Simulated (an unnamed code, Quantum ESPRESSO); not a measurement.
**InP [001], zinc blende: pulling along c**

The c axis is held at a set length while the cell relaxes sideways. How do the lateral strain and the stress follow? The strained cell has c along the load; unstrained it is a = 4.1568 Å, b = 4.1568 Å, c = 5.8787 Å, α = 90.00°, β = 90.00°, γ = 90.00°, with 4 atoms.

Calculated with the unnamed code, PBEsol, PAW files of the set soft_1, cutoff 600 eV, Fermi–Dirac smearing 0.02 eV, k-mesh 7×7×5, no spin polarisation, no spin-orbit coupling.

Relaxed positions at 0 %:

```
atom       x       y       z
  In  0.0000  0.0000  0.0000
  In  0.5000  0.5000  0.5000
   P  0.5000  0.0000  0.7500
   P  0.0000  0.5000  0.2500
```

```csv
ε_c (%),a (Å),c (Å),ε_a (%),"σ (GPa, tension positive)"
−3,4.2034,5.7023,1.120,−1.55
−2,4.1877,5.7611,0.742,−1.05
0,4.1568,5.8787,0.000,0.03
1,4.1426,5.9374,−0.343,0.62
2,4.1282,5.9962,−0.688,1.23
3,4.1142,6.0550,−1.025,1.86
```

**Question.** Fit both responses and give the free strain and the stress at −1 %, a row left out above.

Least squares with y = y0 + y1 ε + y2 ε² (ε in %) gives ε_a = 0.006 + (−0.3574) ε + (0.0048) ε² and σ = 0.03 + (0.569) ε + (0.013) ε² GPa. The linear terms put the ratio of free to applied strain at −0.357 and the Young modulus at 57 GPa.

At −1 % the free strain comes out as 0.368 %. The run itself gives 0.373 %, so the estimate misses by 0.005 %; the fitted rows themselves lie up to 0.006 % off the law.

The stress comes out as −0.52 GPa. The run itself gives −0.52 GPa, so the estimate misses by 0.00 GPa, a rounding's worth.

Along a cube axis ν = C12/(C11 + C12) and Y = (C11 − C12)(C11 + 2C12)/(C11 + C12), so C11 = Y(1 − ν)/[(1 + ν)(1 − 2ν)] = 94 GPa and C12 = 53 GPa.

The positive ε² term means that the crystal stiffens in tension.

The same fit over all rows at other levels or in other programs gives the strain ratio = −0.353 with PBEsol (Quantum ESPRESSO, GBRV) and −0.356 with PBEsol (Quantum ESPRESSO, PseudoDojo).

Wall times in the study that this comes from, which may hold more runs than are used here (PBEsol, InP), on shared hosts:

| program | run | atoms | k-mesh | cutoff | hardware | runs | wall time |
| --- | --- | --- | --- | --- | --- | --- | --- |
| unnamed code | cell relaxation | 2 | 8×8×8 | 600 eV | 4 threads of Arm Neoverse V1 | 1 | 4.1 s |
| unnamed code | cell relaxation and bands | 4 | 7×7×5 | 600 eV | 4 threads of Arm Neoverse V1 | 7 | 14 to 21 s each |

[Logs are printed without paths, hosts, clocks, repeated set-up lines and the standing remarks that a program may print on its own settings, such as how far it seeks lower states.]

[This study's Quantum ESPRESSO runs used version 7.5.]
